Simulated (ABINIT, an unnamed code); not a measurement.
# TlH3 (Pm-3m): zone-centre phonons, part 3 of 4

Wanted: the vibrations of TlH3 (Pm-3m) at Γ, by two programs.

ABINIT 10.8.3; DFT LDA, scalar-relativistic, plane waves, HGH norm-conserving pseudopotentials.

So far. Step 2 (Relaxing the cell and atoms): The volume changes by -9.2 % from the cell with which this run began. Step 4 (Linear response at Γ): The acoustic modes at Γ come out as far as 0.3 cm⁻¹ from zero, where they should vanish, a small numerical error. The relaxed cell has a = 3.738 Å (conventional setting).

The structure was built from a prototype and need not be the compound's stable phase.

### 5. Modes with the sum rule

anaddb reads the merged derivatives and imposes the acoustic sum rule.

The input, anaddb.abi:

```
ddb_filepath "gamma_DDB"
output_file "anaddb.abo"
outdata_prefix "anaddb"
asr 1
chneut 1
enunit 2
eivec 1
nph1l 1
qph1l 0.0 0.0 0.0 1.0
```

The input, mrgddb.in:

```
gamma_DDB
merged
2
dfpt_gammao_DDB
gso_DDB
```

Started as:

```sh
mrgddb < mrgddb.in > mrgddb.log
OMP_NUM_THREADS=1 anaddb anaddb.abi > anaddb.log
```

anaddb.abo, the main output file:

```text
-outvars_anaddb: echo values of input variables ----------------------

 Miscellaneous information :
      enunit         2
       eivec         1
         asr         1
 First list of wavevector (reduced coord.) :
       nph1l         1
       qph1l
                     0.00000000E+00  0.00000000E+00  0.00000000E+00    1.000E+00

================================================================================

 read the DDB information and perform some checks

  ==== Info on the Cryst% object ====
 Real(R)+Recip(G) space primitive vectors, cartesian coordinates (Bohr,Bohr^-1):
 R(1)=  7.0634290  0.0000000  0.0000000  G(1)=  0.1415743  0.0000000  0.0000000
 R(2)=  0.0000000  7.0634290  0.0000000  G(2)=  0.0000000  0.1415743  0.0000000
 R(3)=  0.0000000  0.0000000  7.0634290  G(3)=  0.0000000  0.0000000  0.1415743
 Unit cell volume ucvol=  3.5240881E+02 bohr^3
 Angles (23,13,12)=  9.00000000E+01  9.00000000E+01  9.00000000E+01 degrees
 Time-reversal symmetry is present
 Reduced atomic positions [iatom, xred, symbol]:
    1)    0.0000000  0.0000000  0.0000000  Tl
    2)    0.5000000  0.0000000  0.0000000   H
    3)    0.0000000  0.5000000  0.0000000   H
    4)    0.0000000  0.0000000  0.5000000   H

 DDB file with 3 blocks has been read.

================================================================================

 Treat the first list of vectors

  Phonon wavevector (reduced coordinates) :  0.00000  0.00000  0.00000
 Phonon energies in Hartree :
   0.000000E+00  0.000000E+00  0.000000E+00  8.312318E-04  8.312318E-04
   8.312318E-04  1.711015E-03  1.711015E-03  1.711015E-03  6.802344E-03
   6.802344E-03  6.802344E-03
 Phonon energies in meV     :
-  0.000000E+00  0.000000E+00  0.000000E+00  2.261897E+01  2.261897E+01
-  2.261897E+01  4.655910E+01  4.655910E+01  4.655910E+01  1.851012E+02
-  1.851012E+02  1.851012E+02
 Phonon frequencies in cm-1    :
-  0.000000E+00  0.000000E+00  0.000000E+00  1.824343E+02  1.824343E+02
-  1.824343E+02  3.755245E+02  3.755245E+02  3.755245E+02  1.492942E+03
-  1.492942E+03  1.492942E+03
 Phonon frequencies in Thz     :
-  0.000000E+00  0.000000E+00  0.000000E+00  5.469242E+00  5.469242E+00
-  5.469242E+00  1.125794E+01  1.125794E+01  1.125794E+01  4.475727E+01
-  4.475727E+01  4.475727E+01
 Phonon energies in Kelvin  :
-  0.000000E+00  0.000000E+00  0.000000E+00  2.624822E+02  2.624822E+02
-  2.624822E+02  5.402959E+02  5.402959E+02  5.402959E+02  2.148010E+03
-  2.148010E+03  2.148010E+03

 Eigendisplacements
 (will be given, for each mode : in cartesian coordinates
   for each atom the real part of the displacement vector,
   then the imaginary part of the displacement vector - absolute values smaller than 1.0d-7 are set to zero)
  Mode number    1   Energy    0.000000E+00
 Attention : low frequency mode.
   (Could be unstable or acoustic mode)
-  1  0.00000000E+00  0.00000000E+00 -1.62632792E-03
-     0.00000000E+00  0.00000000E+00  0.00000000E+00
-  2  0.00000000E+00  0.00000000E+00 -1.62632802E-03
-     0.00000000E+00  0.00000000E+00  0.00000000E+00
-  3  0.00000000E+00  0.00000000E+00 -1.62632802E-03
-     0.00000000E+00  0.00000000E+00  0.00000000E+00
-  4  0.00000000E+00  0.00000000E+00 -1.62632797E-03
-     0.00000000E+00  0.00000000E+00  0.00000000E+00
  Mode number    2   Energy    0.000000E+00
 Attention : low frequency mode.
   (Could be unstable or acoustic mode)
-  1  0.00000000E+00  1.62632792E-03  0.00000000E+00
-     0.00000000E+00  0.00000000E+00  0.00000000E+00
-  2  0.00000000E+00  1.62632801E-03  0.00000000E+00
-     0.00000000E+00  0.00000000E+00  0.00000000E+00
-  3  0.00000000E+00  1.62632796E-03  0.00000000E+00
-     0.00000000E+00  0.00000000E+00  0.00000000E+00
-  4  0.00000000E+00  1.62632801E-03  0.00000000E+00
-     0.00000000E+00  0.00000000E+00  0.00000000E+00
  Mode number    3   Energy    0.000000E+00
 Attention : low frequency mode.
   (Could be unstable or acoustic mode)
-  1  1.62632792E-03  0.00000000E+00  0.00000000E+00
-     0.00000000E+00  0.00000000E+00  0.00000000E+00
-  2  1.62632796E-03  0.00000000E+00  0.00000000E+00
-     0.00000000E+00  0.00000000E+00  0.00000000E+00
-  3  1.62632801E-03  0.00000000E+00  0.00000000E+00
-     0.00000000E+00  0.00000000E+00  0.00000000E+00
-  4  1.62632801E-03  0.00000000E+00  0.00000000E+00
-     0.00000000E+00  0.00000000E+00  0.00000000E+00
  Mode number    4   Energy    8.312318E-04
-  1  0.00000000E+00  0.00000000E+00  1.87136430E-04
-     0.00000000E+00  0.00000000E+00  0.00000000E+00
-  2  0.00000000E+00  7.45131905E-07 -1.57359422E-02
-     0.00000000E+00  0.00000000E+00  0.00000000E+00
-  3  0.00000000E+00  3.06576380E-07 -1.57359422E-02
-     0.00000000E+00  0.00000000E+00  0.00000000E+00
-  4  0.00000000E+00  7.45131905E-07 -6.47438144E-03
-     0.00000000E+00  0.00000000E+00  0.00000000E+00
  Mode number    5   Energy    8.312318E-04
-  1  0.00000000E+00 -1.87136430E-04  0.00000000E+00
-     0.00000000E+00  0.00000000E+00  0.00000000E+00
-  2  0.00000000E+00  1.57359422E-02  7.45132302E-07
-     0.00000000E+00  0.00000000E+00  0.00000000E+00
-  3 -1.45584599E-07  6.47438144E-03  7.45132302E-07
-     0.00000000E+00  0.00000000E+00  0.00000000E+00
-  4 -1.45584599E-07  1.57359422E-02  3.06576543E-07
-     0.00000000E+00  0.00000000E+00  0.00000000E+00
  Mode number    6   Energy    8.312318E-04
-  1  1.87136430E-04  0.00000000E+00  0.00000000E+00
-     0.00000000E+00  0.00000000E+00  0.00000000E+00
-  2 -6.47438145E-03 -1.45586628E-07  0.00000000E+00
-     0.00000000E+00  0.00000000E+00  0.00000000E+00
-  3 -1.57359422E-02  0.00000000E+00  0.00000000E+00
-     0.00000000E+00  0.00000000E+00  0.00000000E+00
-  4 -1.57359422E-02 -1.45586628E-07  0.00000000E+00
-     0.00000000E+00  0.00000000E+00  0.00000000E+00
  Mode number    7   Energy    1.711015E-03
-  1  0.00000000E+00  0.00000000E+00  0.00000000E+00
-     0.00000000E+00  0.00000000E+00  0.00000000E+00
-  2  0.00000000E+00  1.03795075E-05  1.64963371E-02
-     0.00000000E+00  0.00000000E+00  0.00000000E+00
-  3 -1.71747716E-06  0.00000000E+00 -1.64963371E-02
-     0.00000000E+00  0.00000000E+00  0.00000000E+00
-  4  1.71747716E-06 -1.03795075E-05  0.00000000E+00
-     0.00000000E+00  0.00000000E+00  0.00000000E+00
  Mode number    8   Energy    1.711015E-03
-  1  0.00000000E+00  0.00000000E+00  0.00000000E+00
-     0.00000000E+00  0.00000000E+00  0.00000000E+00
-  2  0.00000000E+00  1.64963370E-02 -1.03792255E-05
-     0.00000000E+00  0.00000000E+00  0.00000000E+00
-  3  2.70808866E-06  0.00000000E+00  1.03792255E-05
-     0.00000000E+00  0.00000000E+00  0.00000000E+00
-  4 -2.70808866E-06 -1.64963370E-02  0.00000000E+00
-     0.00000000E+00  0.00000000E+00  0.00000000E+00
  Mode number    9   Energy    1.711015E-03
-  1  0.00000000E+00  0.00000000E+00  0.00000000E+00
-     0.00000000E+00  0.00000000E+00  0.00000000E+00
-  2  0.00000000E+00  2.70700750E-06 -1.71918072E-06
-     0.00000000E+00  0.00000000E+00  0.00000000E+00
-  3 -1.64963401E-02  0.00000000E+00  1.71918072E-06
-     0.00000000E+00  0.00000000E+00  0.00000000E+00
-  4  1.64963401E-02 -2.70700750E-06  0.00000000E+00
-     0.00000000E+00  0.00000000E+00  0.00000000E+00
  Mode number   10   Energy    6.802344E-03
-  1  0.00000000E+00  0.00000000E+00  6.41208582E-05
-     0.00000000E+00  0.00000000E+00  0.00000000E+00
-  2  0.00000000E+00  0.00000000E+00  4.67594154E-03
-     0.00000000E+00  0.00000000E+00  0.00000000E+00
-  3  0.00000000E+00  0.00000000E+00  4.67594154E-03
-     0.00000000E+00  0.00000000E+00  0.00000000E+00
-  4  0.00000000E+00  0.00000000E+00 -2.23538797E-02
-     0.00000000E+00  0.00000000E+00  0.00000000E+00
  Mode number   11   Energy    6.802344E-03
-  1  0.00000000E+00  6.41208582E-05  0.00000000E+00
-     0.00000000E+00  0.00000000E+00  0.00000000E+00
-  2  0.00000000E+00  4.67594154E-03  0.00000000E+00
-     0.00000000E+00  0.00000000E+00  0.00000000E+00
-  3  0.00000000E+00 -2.23538797E-02  0.00000000E+00
-     0.00000000E+00  0.00000000E+00  0.00000000E+00
-  4  0.00000000E+00  4.67594154E-03  0.00000000E+00
-     0.00000000E+00  0.00000000E+00  0.00000000E+00
  Mode number   12   Energy    6.802344E-03
-  1  6.41208582E-05  0.00000000E+00  0.00000000E+00
-     0.00000000E+00  0.00000000E+00  0.00000000E+00
-  2 -2.23538797E-02  0.00000000E+00  0.00000000E+00
-     0.00000000E+00  0.00000000E+00  0.00000000E+00
-  3  4.67594154E-03  0.00000000E+00  0.00000000E+00
-     0.00000000E+00  0.00000000E+00  0.00000000E+00
-  4  4.67594154E-03  0.00000000E+00  0.00000000E+00
-     0.00000000E+00  0.00000000E+00  0.00000000E+00

 Analysis of degeneracies and characters (maximum tolerance=1.00E-06 a.u.)
 For each vibration mode, or group of modes if degenerate,
 the characters are given for each symmetry operation (see the list in the log file).
 Symmetry characters of vibration mode #   1
       degenerate with vibration modes #   2 to    3
  3.0 -3.0 -1.0  1.0 -1.0  1.0 -1.0  1.0  1.0 -1.0 -1.0  1.0  1.0 -1.0 -1.0  1.0
  0.0 -0.0  0.0 -0.0 -0.0  0.0 -0.0  0.0  1.0 -1.0 -1.0  1.0 -1.0  1.0  1.0 -1.0
  0.0 -0.0 -0.0  0.0 -0.0  0.0  0.0 -0.0  1.0 -1.0  1.0 -1.0 -1.0  1.0 -1.0  1.0
 Symmetry characters of vibration mode #   4
       degenerate with vibration modes #   5 to    6
  3.0 -3.0 -1.0  1.0 -1.0  1.0 -1.0  1.0  1.0 -1.0 -1.0  1.0  1.0 -1.0 -1.0  1.0
  0.0 -0.0  0.0 -0.0 -0.0  0.0 -0.0  0.0  1.0 -1.0 -1.0  1.0 -1.0  1.0  1.0 -1.0
  0.0 -0.0 -0.0  0.0 -0.0  0.0  0.0 -0.0  1.0 -1.0  1.0 -1.0 -1.0  1.0 -1.0  1.0
 Symmetry characters of vibration mode #   7
       degenerate with vibration modes #   8 to    9
  3.0 -3.0 -1.0  1.0 -1.0  1.0 -1.0  1.0 -1.0  1.0  1.0 -1.0 -1.0  1.0  1.0 -1.0
  0.0 -0.0  0.0 -0.0 -0.0  0.0  0.0 -0.0 -1.0  1.0  1.0 -1.0  1.0 -1.0 -1.0  1.0
  0.0 -0.0 -0.0  0.0  0.0 -0.0  0.0 -0.0 -1.0  1.0 -1.0  1.0  1.0 -1.0  1.0 -1.0
 Symmetry characters of vibration mode #  10
       degenerate with vibration modes #  11 to   12
  3.0 -3.0 -1.0  1.0 -1.0  1.0 -1.0  1.0  1.0 -1.0 -1.0  1.0  1.0 -1.0 -1.0  1.0
 -0.0  0.0 -0.0  0.0  0.0 -0.0  0.0 -0.0  1.0 -1.0 -1.0  1.0 -1.0  1.0  1.0 -1.0
 -0.0  0.0  0.0 -0.0  0.0 -0.0 -0.0  0.0  1.0 -1.0  1.0 -1.0 -1.0  1.0 -1.0  1.0
-
```

No LO-TO term; unit eigenvectors of the mass-weighted matrix, from anaddb's displacements. The modes at Γ (shares of kinetic energy by element, %):

```csv
mode,frequency (cm⁻¹),symmetry,Tl %,H %
1,0.0,acoustic,99,1
2,0.0,acoustic,99,1
3,0.0,acoustic,99,1
4,182.4,T1u,1,99
5,182.4,T1u,1,99
6,182.4,T1u,1,99
7,375.5,T2u,0,100
8,375.5,T2u,0,100
9,375.5,T2u,0,100
10,1492.9,T1u,0,100
11,1492.9,T1u,0,100
12,1492.9,T1u,0,100
```

Displacements in mode 5 (182.4 cm⁻¹), the largest set to 1:
```
Tl1  0.00 -0.01  0.00
H2   0.00  1.00  0.00
H3   0.00  0.41  0.00
H4   0.00  1.00  0.00
```

Displacements in mode 11 (1492.9 cm⁻¹), the largest set to 1:
```
Tl1  0.00  0.00  0.00
H2   0.00  0.21  0.00
H3   0.00 -1.00  0.00
H4   0.00  0.21  0.00
```

The rule moves no optical mode by more than 0.1 cm⁻¹.

(Part 3 of 4 ends here.)

[Host names and launcher messages were left out of these logs when they were recorded.]

[Logs are printed without paths, hosts, clocks, repeated set-up lines and the standing remarks that a program may print on its own settings, such as how far it seeks lower states.]

[Hosts, paths, dates, database ids (printed as entryN), source tags and the programs' standing remarks are cut or masked in the printed files.]
